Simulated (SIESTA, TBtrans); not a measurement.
**Transport through 17 atomic layers of AlAs(001), As-terminated, between Pd(100) leads (relaxed at zero bias, lead layers held)**

A study of how the conductance of 17 atomic layers of AlAs(001), As-terminated, between Pd(100) leads (relaxed at zero bias, lead layers held) changes with the level of theory. The current runs along the third cell vector; the first and last atoms are layers of the leads.

Calculated with SIESTA 5.4.2 and TBtrans 5.4.2; PBE, numerical atomic orbitals (DZP), PseudoDojo norm-conserving files converted to PSML; other levels are named step by step, in the first sound run; inputs show where later runs differ.

This is a report of a sequence of runs, with most program output left out.

In doubt: a PseudoDojo file used here is known to give poor structures and forces, which bears on pressures, cells, forces and phonons.

## Step 1: Set-up

The cell holds 43 atoms: 26 Pd, 9 As and 8 Al. Its edges and angles: a = 3.940 Å, b = 3.940 Å, c = 50.704 Å, α = 90.0°, β = 90.0°, γ = 90.0°. Regions: left electrode layer, 8 atoms (8 Pd); scattering region, 27 atoms (10 Pd, 9 As and 8 Al); right electrode layer, 8 atoms (8 Pd). The structure's axis is c.

## Step 2: Relaxing the channel

The cell was put together by a script, and a conductance hangs on how the channel binds, so the channel relaxes first, in a cell of fixed length. The input lists the atoms that are held; the electrode layers are among them, since they must match the electrode run.

Contents of RELAX.fdf:

```
SystemLabel RELAX
NumberOfAtoms 43
NumberOfSpecies 3
%block ChemicalSpeciesLabel
  1 46 Pd
  2 33 As
  3 13 Al
%endblock ChemicalSpeciesLabel
LatticeConstant 1.0 Ang
%block LatticeVectors
  3.940000 0.000000 0.000000
  0.000000 3.940000 0.000000
  0.000000 0.000000 50.703540
%endblock LatticeVectors
AtomicCoordinatesFormat Ang
%block AtomicCoordinatesAndAtomicSpecies
  0.000000 0.000000 0.985000 1
  1.970000 1.970000 0.985000 1
  1.970000 0.000000 2.955000 1
  0.000000 1.970000 2.955000 1
  0.000000 0.000000 4.925000 1
  1.970000 1.970000 4.925000 1
  1.970000 0.000000 6.895000 1
  0.000000 1.970000 6.895000 1
  0.000000 0.000000 8.865000 1
  1.970000 1.970000 8.865000 1
  1.970000 0.000000 10.835000 1
  0.000000 1.970000 10.835000 1
  0.000000 0.000000 12.622372 2
  1.970000 0.000000 14.090422 3
  1.970000 1.970000 15.558472 2
  0.000000 1.970000 17.026521 3
  0.000000 0.000000 18.494571 2
  1.970000 0.000000 19.962621 3
  1.970000 1.970000 21.430670 2
  0.000000 1.970000 22.898720 3
  0.000000 0.000000 24.366770 2
  1.970000 0.000000 25.834819 3
  1.970000 1.970000 27.302869 2
  0.000000 1.970000 28.770919 3
  0.000000 0.000000 30.238968 2
  1.970000 0.000000 31.707018 3
  1.970000 1.970000 33.175068 2
  0.000000 1.970000 34.643118 3
  0.000000 0.000000 36.111167 2
  1.970000 0.000000 37.898540 1
  0.000000 1.970000 37.898540 1
  0.000000 0.000000 39.868540 1
  1.970000 1.970000 39.868540 1
  1.970000 0.000000 41.838540 1
  0.000000 1.970000 41.838540 1
  0.000000 0.000000 43.808540 1
  1.970000 1.970000 43.808540 1
  1.970000 0.000000 45.778540 1
  0.000000 1.970000 45.778540 1
  0.000000 0.000000 47.748540 1
  1.970000 1.970000 47.748540 1
  1.970000 0.000000 49.718540 1
  0.000000 1.970000 49.718540 1
%endblock AtomicCoordinatesAndAtomicSpecies
XC.Functional GGA
XC.Authors PBE
PAO.BasisSize DZP
PAO.EnergyShift 0.01 Ry
PAO.SplitNorm 0.15
Mesh.Cutoff 200 Ry
ElectronicTemperature 1200 K
Spin non-polarized
MaxSCFIterations 70
SCF.MustConverge true
SCF.DM.Tolerance 0.001
SCF.H.Tolerance 0.01 eV
SCF.Mixer.Method Pulay
SCF.Mixer.Weight 0.06
SCF.Mixer.History 8
WriteMullikenPop 1
%block kgrid.MonkhorstPack
  4 0 0 0.0
  0 4 0 0.0
  0 0 1 0.0
%endblock kgrid.MonkhorstPack
Diag.ParallelOverK true
MD.TypeOfRun Broyden
MD.Steps 14
MD.MaxForceTol 0.1 eV/Ang
MD.MaxDispl 0.15 Ang
Geometry.Must.Converge false
WriteForces true
WriteMDXmol true
%block Geometry.Constraints
  atom [1 -- 8]
  atom [36 -- 43]
%endblock Geometry.Constraints
```

Run with:

```console
> OMP_NUM_THREADS=1 mpirun -n 4 siesta RELAX.fdf > relax.out
```

Run time: 10 min. Hardware: 4 MPI ranks of Arm Neoverse V2, shared host; peak memory 1.6 GiB.

Relaxation path:

| step | energy less that of the first step (eV) |
| --- | --- |
| 1 | 0.0000 |
| 2 | -0.1067 |
| 3 | -0.2851 |
| 4 | -0.2966 |

The atoms that moved most (Å):

```
atom     dx     dy      dz  length
Pd12  0.000  0.000   0.110   0.110
Pd30  0.000  0.000  -0.110   0.110
As13  0.000  0.000  -0.099   0.099
As29  0.000  0.000   0.095   0.095
 Pd9  0.000  0.000   0.037   0.037
Pd32  0.000  0.000  -0.035   0.035
Al14  0.000  0.000  -0.018   0.018
Al28  0.000  0.000   0.017   0.017
```

This step gave:

```yaml
free_energy: -122309.5297 eV
fermi_energy: -4.660 eV
orbitals: 760
largest_force_component_on_a_free_atom: 0.07625 eV/Å
geometry_steps: 5
```

The path lists 4 of the run's 5 geometries; the energy of the last one is missing from the table. From the first geometry to the last the energy changes by -0.304 eV.

## Step 3: The electrode

This step: PBE, numerical atomic orbitals (DZP), PseudoDojo norm-conserving files converted to PSML; periodic bulk run (SIESTA 5.4.2).

System of this step: principal layer of the lead. The cell holds 8 atoms: 8 Pd. Cell: a = 3.940 Å, b = 3.940 Å, c = 7.880 Å, α = 90.0°, β = 90.0°, γ = 90.0°. The structure's axis is c.

The half-infinite leads enter through self-energies, which come from the Hamiltonian of one bulk principal layer. This run also gives the lead's Fermi level, to which the junction is matched.

Contents of ELEC.fdf:

```
SystemLabel ELEC
NumberOfAtoms 8
NumberOfSpecies 3
%block ChemicalSpeciesLabel
  1 46 Pd
  2 33 As
  3 13 Al
%endblock ChemicalSpeciesLabel
LatticeConstant 1.0 Ang
%block LatticeVectors
  3.940000 0.000000 0.000000
  0.000000 3.940000 0.000000
  0.000000 0.000000 7.880000
%endblock LatticeVectors
AtomicCoordinatesFormat Ang
%block AtomicCoordinatesAndAtomicSpecies
  0.000000 0.000000 0.985000 1
  1.970000 1.970000 0.985000 1
  1.970000 0.000000 2.955000 1
  0.000000 1.970000 2.955000 1
  0.000000 0.000000 4.925000 1
  1.970000 1.970000 4.925000 1
  1.970000 0.000000 6.895000 1
  0.000000 1.970000 6.895000 1
%endblock AtomicCoordinatesAndAtomicSpecies
XC.Functional GGA
XC.Authors PBE
PAO.BasisSize DZP
PAO.EnergyShift 0.01 Ry
PAO.SplitNorm 0.15
Mesh.Cutoff 300 Ry
ElectronicTemperature 300 K
Spin non-polarized
MaxSCFIterations 200
SCF.MustConverge true
SCF.DM.Tolerance 0.0001
SCF.H.Tolerance 0.001 eV
SCF.Mixer.Method Pulay
SCF.Mixer.Weight 0.05
SCF.Mixer.History 10
WriteMullikenPop 1
%block kgrid.MonkhorstPack
  8 0 0 0.0
  0 8 0 0.0
  0 0 12 0.0
%endblock kgrid.MonkhorstPack
Diag.ParallelOverK true
TS.HS.Save true
TS.DE.Save true
```

Run with:

```console
> OMP_NUM_THREADS=1 mpirun -n 4 siesta ELEC.fdf > periodic.lead.out
```

The job ended after 25 s (4 MPI ranks; peak memory 0.89 GiB).

This step gave:

```
free energy                                    : -29486.8948 eV
Fermi energy                                   : -5.536 eV
orbitals                                       : 152
largest coupling past the next principal layer : 0 eV
```

SIESTA lists orbital radii in bohr. The longest on the lead's atoms, 7.50 bohr, is 3.97 Å, so two such orbitals overlap up to 7.94 Å; the nearest atoms of layers two apart are 10.05 Å apart. The projectors of the pseudopotentials let the Hamiltonian reach a little farther than the overlap.

A principal layer may touch only the next one. The stored Hamiltonian has no element past the next layer.

## Step 4: The junction at zero bias, case PBE, DZP, periodic

This step: PBE, numerical atomic orbitals (DZP), PseudoDojo norm-conserving files converted to PSML; periodic run of the junction (SIESTA 5.4.2).

System of this step: 17 atomic layers of AlAs(001), As-terminated, between Pd(100) leads as built, then relaxed. The cell holds 43 atoms: 26 Pd, 9 As and 8 Al. Cell: a = 3.940 Å, b = 3.940 Å, c = 50.704 Å, α = 90.0°, β = 90.0°, γ = 90.0°. Regions: left electrode layer, 8 atoms (8 Pd); scattering region, 27 atoms (10 Pd, 9 As and 8 Al); right electrode layer, 8 atoms (8 Pd). The structure's axis is c.

The junction runs as a periodic cell, and its Hamiltonian is saved for the transmission.

Contents of DEV.fdf:

```
SystemLabel DEV
NumberOfAtoms 43
NumberOfSpecies 3
%block ChemicalSpeciesLabel
  1 46 Pd
  2 33 As
  3 13 Al
%endblock ChemicalSpeciesLabel
LatticeConstant 1.0 Ang
%block LatticeVectors
  3.940000 0.000000 0.000000
  0.000000 3.940000 0.000000
  0.000000 0.000000 50.703540
%endblock LatticeVectors
AtomicCoordinatesFormat Ang
%block AtomicCoordinatesAndAtomicSpecies
  0.000000 0.000000 0.985000 1
  1.970000 1.970000 0.985000 1
  1.970000 0.000000 2.955000 1
  0.000000 1.970000 2.955000 1
  0.000000 0.000000 4.925000 1
  1.970000 1.970000 4.925000 1
  1.970000 0.000000 6.895000 1
  0.000000 1.970000 6.895000 1
  -0.000000 0.000000 8.901525 1
  1.970000 1.970000 8.850460 1
  1.970000 0.000000 10.825583 1
  0.000000 1.970000 10.945182 1
  0.000000 -0.000000 12.523754 2
  1.970000 0.000000 14.072051 3
  1.970000 1.970000 15.549133 2
  0.000000 1.970000 17.027295 3
  0.000000 -0.000000 18.494562 2
  1.970000 0.000000 19.963178 3
  1.970000 1.970000 21.429017 2
  0.000000 1.970000 22.897408 3
  -0.000000 0.000000 24.364444 2
  1.970000 0.000000 25.833055 3
  1.970000 1.970000 27.299916 2
  0.000000 1.970000 28.767315 3
  -0.000000 0.000000 30.234420 2
  1.970000 0.000000 31.703320 3
  1.970000 1.970000 33.180461 2
  -0.000000 1.970000 34.659937 3
  0.000000 0.000000 36.206418 2
  1.970000 0.000000 37.788607 1
  -0.000000 1.970000 37.907641 1
  -0.000000 0.000000 39.833647 1
  1.970000 1.970000 39.883076 1
  1.970000 -0.000000 41.845322 1
  -0.000000 1.970000 41.832724 1
  0.000000 0.000000 43.808540 1
  1.970000 1.970000 43.808540 1
  1.970000 0.000000 45.778540 1
  0.000000 1.970000 45.778540 1
  0.000000 0.000000 47.748540 1
  1.970000 1.970000 47.748540 1
  1.970000 0.000000 49.718540 1
  0.000000 1.970000 49.718540 1
%endblock AtomicCoordinatesAndAtomicSpecies
XC.Functional GGA
XC.Authors PBE
PAO.BasisSize DZP
PAO.EnergyShift 0.01 Ry
PAO.SplitNorm 0.15
Mesh.Cutoff 300 Ry
ElectronicTemperature 300 K
Spin non-polarized
MaxSCFIterations 200
SCF.MustConverge true
SCF.DM.Tolerance 0.0001
SCF.H.Tolerance 0.001 eV
SCF.Mixer.Method Pulay
SCF.Mixer.Weight 0.05
SCF.Mixer.History 10
WriteMullikenPop 1
%block kgrid.MonkhorstPack
  8 0 0 0.0
  0 8 0 0.0
  0 0 2 0.0
%endblock kgrid.MonkhorstPack
%block TS.Elecs
  Left
  Right
%endblock TS.Elecs
%block TS.Elec.Left
  HS ELEC.TSHS
  DM-init bulk
  chemical-potential Left
  semi-inf-direction -A3
  electrode-position 1
  bulk true
  Eta 0.0001 eV
  Out-of-core false
  tbt.Out-of-core false
%endblock TS.Elec.Left
%block TS.Elec.Right
  HS ELEC.TSHS
  DM-init bulk
  chemical-potential Right
  semi-inf-direction +A3
  electrode-position end -1
  bulk true
  Eta 0.0001 eV
  Out-of-core false
  tbt.Out-of-core false
%endblock TS.Elec.Right
%block TS.ChemPots
  Left
  Right
%endblock TS.ChemPots
%block TS.ChemPot.Left
  mu V/2
  contour.eq
    begin
      C-Left
      T-Left
    end
%endblock TS.ChemPot.Left
%block TS.Contour.C-Left
  part circle
  from -110.0 eV + V/2 to -10 kT + V/2
  points 40
  method g-legendre
%endblock TS.Contour.C-Left
%block TS.Contour.T-Left
  part tail
  from prev to inf
  points 10
  method g-fermi
%endblock TS.Contour.T-Left
%block TS.ChemPot.Right
  mu -V/2
  contour.eq
    begin
      C-Right
      T-Right
    end
%endblock TS.ChemPot.Right
%block TS.Contour.C-Right
  part circle
  from -110.0 eV - V/2 to -10 kT - V/2
  points 40
  method g-legendre
%endblock TS.Contour.C-Right
%block TS.Contour.T-Right
  part tail
  from prev to inf
  points 10
  method g-fermi
%endblock TS.Contour.T-Right
TS.Elecs.Neglect.Principal true
TS.Contours.Eq.Pole 2.5 eV
%block TS.Contours.nEq
  neq
%endblock TS.Contours.nEq
%block TS.Contour.nEq.neq
  part line
  from -|V|/2 - 5 kT to |V|/2 + 5 kT
  delta 0.02 eV
  method mid-rule
%endblock TS.Contour.nEq.neq
Diag.ParallelOverK true
SaveElectrostaticPotential true
DM.UseSaveDM true
SolutionMethod diagon
TS.HS.Save true
```

Run with:

```console
> OMP_NUM_THREADS=1 mpirun -n 4 siesta DEV.fdf > periodic.scf0.out
```

The job ended after 22 min (4 MPI ranks; peak memory 2 GiB).

Numbers from this step:

- free energy: -122308.8276 eV
- Fermi energy: -4.695 eV
- orbitals: 760
- lead step: 0.01225 eV

This run is periodic; the leads' self-energies come in only at the next step. Counted from each run's Fermi level, the end layer's on-site energies lie 0.012 eV from those of the bulk electrode, a small step on average.

## Step 5: T(E) at 0 V, case PBE, DZP, periodic

This step: PBE, numerical atomic orbitals (DZP), PseudoDojo norm-conserving files converted to PSML; Hamiltonian of the periodic cell between leads' self-energies (TBtrans 5.4.2).

T(E) comes from the Green function of the saved Hamiltonian with both leads attached, energy by energy.

Contents of TBT.fdf:

```
TS.Voltage 0 eV
TBT.HS DEV.TSHS
%block TBT.k
  14 0 0 0.0
  0 14 0 0.0
  0 0 1 0.0
%endblock TBT.k
%block TBT.Contour.line
  from -1.02 eV to 1.02 eV
  delta 0.04 eV
  method mid-rule
%endblock TBT.Contour.line
TBT.T.Bulk true
TBT.DOS.Gf true
TBT.T.Eig 0
TBT.Elecs.Eta 0.0001 eV
%include DEV.fdf
```

Run with:

```console
> OMP_NUM_THREADS=1 mpirun -n 4 tbtrans TBT.fdf > periodic.tbt0.out
```

Elapsed: 6.9 min, on 4 MPI ranks; peak memory 0.26 GiB.

This step gave:

```yaml
transmission_at_the_fermi_level: 1.89e-4
open_channels_of_the_lead: 3.163
conductance: 1.89e-4 G₀
conductance_per_area: 9.46e10 S/m²
```

One spin. The transmission by energy, zero at the Fermi level:

energy (eV), log10 transmission and a bar from the least value:
```
   -1.000       -2.0 ########################
   -0.920       -2.9 ##############
   -0.880       -3.0 ############
   -0.800       -3.3 #########
   -0.720       -3.4 #######
   -0.640       -3.6 #####
   -0.600       -3.6 #####
   -0.520       -3.7 ####
   -0.440       -3.8 ###
   -0.360       -3.8 ###
   -0.320       -3.7 ###
   -0.240       -3.8 ###
   -0.160       -3.7 ####
   -0.120       -3.7 ####
   -0.040       -3.8 ###
    0.000       -3.7 ####
    0.040       -3.7 ####
    0.120       -3.7 ####
    0.160       -3.4 ########
    0.240       -4.0 
    0.320       -4.0 #
    0.360       -4.0 #
    0.440       -3.7 ####
    0.520       -3.6 #####
    0.600       -3.3 ########
    0.640       -3.1 ###########
    0.720       -2.2 ######################
    0.800       -1.8 ###########################
    0.880       -1.7 ############################
    0.920       -1.8 ###########################
    1.000       -1.5 ##############################
```

At the mean Fermi level; k in fractions of b1, b2. Transmission by k, the first 40 of 100 rows:

```csv
k1,k2,weight,t
-0.4286,0,0.0102,4.50e-4
-0.3571,0,0.0102,2.43e-4
-0.2857,0,0.0102,5.07e-4
-0.2143,0,0.0102,2.50e-4
-0.1429,0,0.0102,4.80e-4
-0.07143,0,0.0102,0.001629
0,0,0.005102,0.005305
0.5,0,0.005102,4.19e-4
-0.4286,0.07143,0.0102,2.48e-4
-0.3571,0.07143,0.0102,1.89e-4
-0.2857,0.07143,0.0102,6.21e-4
-0.2143,0.07143,0.0102,1.28e-4
-0.1429,0.07143,0.0102,5.90e-4
-0.07143,0.07143,0.0102,4.04e-4
0,0.07143,0.0102,0.001423
0.07143,0.07143,0.0102,4.04e-4
0.1429,0.07143,0.0102,5.90e-4
0.2143,0.07143,0.0102,1.28e-4
0.2857,0.07143,0.0102,6.21e-4
0.3571,0.07143,0.0102,1.89e-4
0.4286,0.07143,0.0102,2.48e-4
0.5,0.07143,0.0102,1.92e-4
-0.4286,0.1429,0.0102,1.66e-6
-0.3571,0.1429,0.0102,1.25e-5
-0.2857,0.1429,0.0102,7.09e-6
-0.2143,0.1429,0.0102,8.73e-5
-0.1429,0.1429,0.0102,2.83e-5
-0.07143,0.1429,0.0102,2.25e-4
0,0.1429,0.0102,4.36e-4
0.07143,0.1429,0.0102,2.25e-4
0.1429,0.1429,0.0102,2.83e-5
0.2143,0.1429,0.0102,8.73e-5
0.2857,0.1429,0.0102,7.09e-6
0.3571,0.1429,0.0102,1.25e-5
0.4286,0.1429,0.0102,1.66e-6
0.5,0.1429,0.0102,3.35e-7
-0.4286,0.2143,0.0102,1.54e-7
-0.3571,0.2143,0.0102,4.32e-8
-0.2857,0.2143,0.0102,2.58e-6
-0.2143,0.2143,0.0102,8.00e-6
```

Mulliken DOS an atom, one spin over height of the atomic layer and energy from the Fermi level.

log10 of the mean of each cell in states/eV. Values, 12 rows by 16 columns:
```
-0.7 -0.9 -1.0 -1.4 -1.5 -1.4 -1.4 -1.4 -1.4 -1.5 -1.5 -1.4 -1.2 -0.9 -0.9 -0.9
-0.6 -0.6 -0.8 -1.3 -1.7 -1.9 -2.0 -2.1 -2.0 -1.9 -1.8 -1.4 -1.0 -0.5 -0.7 -0.9
-0.7 -0.8 -1.1 -1.6 -1.9 -2.2 -2.6 -2.8 -2.6 -2.3 -2.0 -1.6 -1.2 -0.9 -0.8 -0.9
-0.6 -0.7 -1.0 -1.5 -1.9 -2.3 -2.7 -2.9 -2.8 -2.4 -2.1 -1.6 -1.2 -0.8 -0.7 -0.8
-0.5 -0.7 -1.0 -1.5 -1.9 -2.3 -2.8 -3.0 -2.8 -2.4 -2.0 -1.5 -1.1 -0.7 -0.6 -0.1
-0.2 -0.4 -0.8 -1.4 -1.7 -2.2 -2.7 -2.9 -2.7 -2.4 -2.0 -1.5 -1.0 -0.6 -0.3 -0.1
 0.0 -0.4 -0.8 -1.4 -1.8 -2.2 -2.7 -2.9 -2.7 -2.4 -2.0 -1.5 -1.0 -0.6 -0.1  0.2
 0.1 -0.3 -0.8 -1.4 -1.7 -2.2 -2.7 -2.9 -2.7 -2.3 -1.9 -1.4 -0.9 -0.5  0.0  0.2
 0.1 -0.4 -0.9 -1.5 -1.8 -2.3 -2.7 -2.9 -2.7 -2.4 -2.0 -1.5 -1.0 -0.6 -0.1  0.0
 0.0 -0.4 -1.0 -1.5 -1.9 -2.3 -2.6 -2.8 -2.7 -2.4 -2.0 -1.6 -1.1 -0.6 -0.1  0.0
 0.0 -0.4 -1.0 -1.5 -1.8 -2.2 -2.5 -2.7 -2.6 -2.3 -2.0 -1.6 -1.1 -0.6 -0.1  0.0
 0.0 -0.4 -1.1 -1.5 -1.7 -1.9 -1.9 -1.9 -1.9 -1.9 -1.7 -1.5 -1.2 -0.6 -0.1  0.0
```
Columns: height of the atomic layer (Å) from 8.88 to 41.8 (not evenly spaced); rows upwards: energy from the Fermi level (eV) from -1 to 1.

One spin. Open channels of the lead against energy, zero at the Fermi level:

energy (eV), open channels of the lead and a bar from the least value:
```
   -1.000       4.45 ##########################
   -0.920       4.53 ###########################
   -0.880       4.36 #########################
   -0.800       4.30 #########################
   -0.720       4.36 #########################
   -0.640       4.51 ##########################
   -0.600       4.65 ############################
   -0.520       4.45 ##########################
   -0.440       4.55 ###########################
   -0.360       4.65 ############################
   -0.320       4.73 ############################
   -0.240       4.61 ###########################
   -0.160       4.95 ##############################
   -0.120       4.61 ###########################
   -0.040       3.65 ####################
    0.000       3.16 ################
    0.040       2.69 ############
    0.120       1.98 ######
    0.160       1.98 ######
    0.240       1.47 ##
    0.320       1.19 
    0.360       1.19 
    0.440       1.31 #
    0.520       1.31 #
    0.600       1.29 #
    0.640       1.33 #
    0.720       1.33 #
    0.800       1.33 #
    0.880       1.45 ##
    0.920       1.45 ##
    1.000       1.45 ##
```

One spin; device region. The density of states, device by energy, zero at the Fermi level; read off at these points:

```
energy (eV)  density of states, device (states/eV)
     -1.000                                   9.84
     -0.920                                   9.76
     -0.800                                   9.82
     -0.720                                   9.57
     -0.600                                   9.53
     -0.520                                   9.74
     -0.440                                   10.8
     -0.320                                   13.6
     -0.240                                   12.2
     -0.160                                   13.5
     -0.040                                   9.98
      0.000                                   9.48
      0.040                                   9.78
      0.160                                   5.87
      0.240                                   3.55
      0.280                                   8.47
      0.320                                   2.33
      0.440                                   2.99
      0.520                                   2.74
      0.600                                   1.91
      0.720                                   4.75
      0.800                                   3.44
      0.920                                   2.22
      1.000                                   3.03
```

The conductance is 1.9e-4 G0. By hand: With G0 = 2e²/h = 77.48 µS, G = 1.9e-4 × 77.48 µS = 0.0147 µS, a resistance of 68.1 MΩ a cell. Per area that is a resistance of 10.6 Ω µm². The largest transmission lies at normal incidence, 0.0053.

[end of part 1 of 2]

[Logs are printed without paths, hosts, clocks, repeated set-up lines and the standing remarks that a program may print on its own settings, such as how far it seeks lower states.]

[Hosts, paths, dates, database ids (printed as entryN), source tags and the programs' standing remarks are cut or masked in the printed files.]
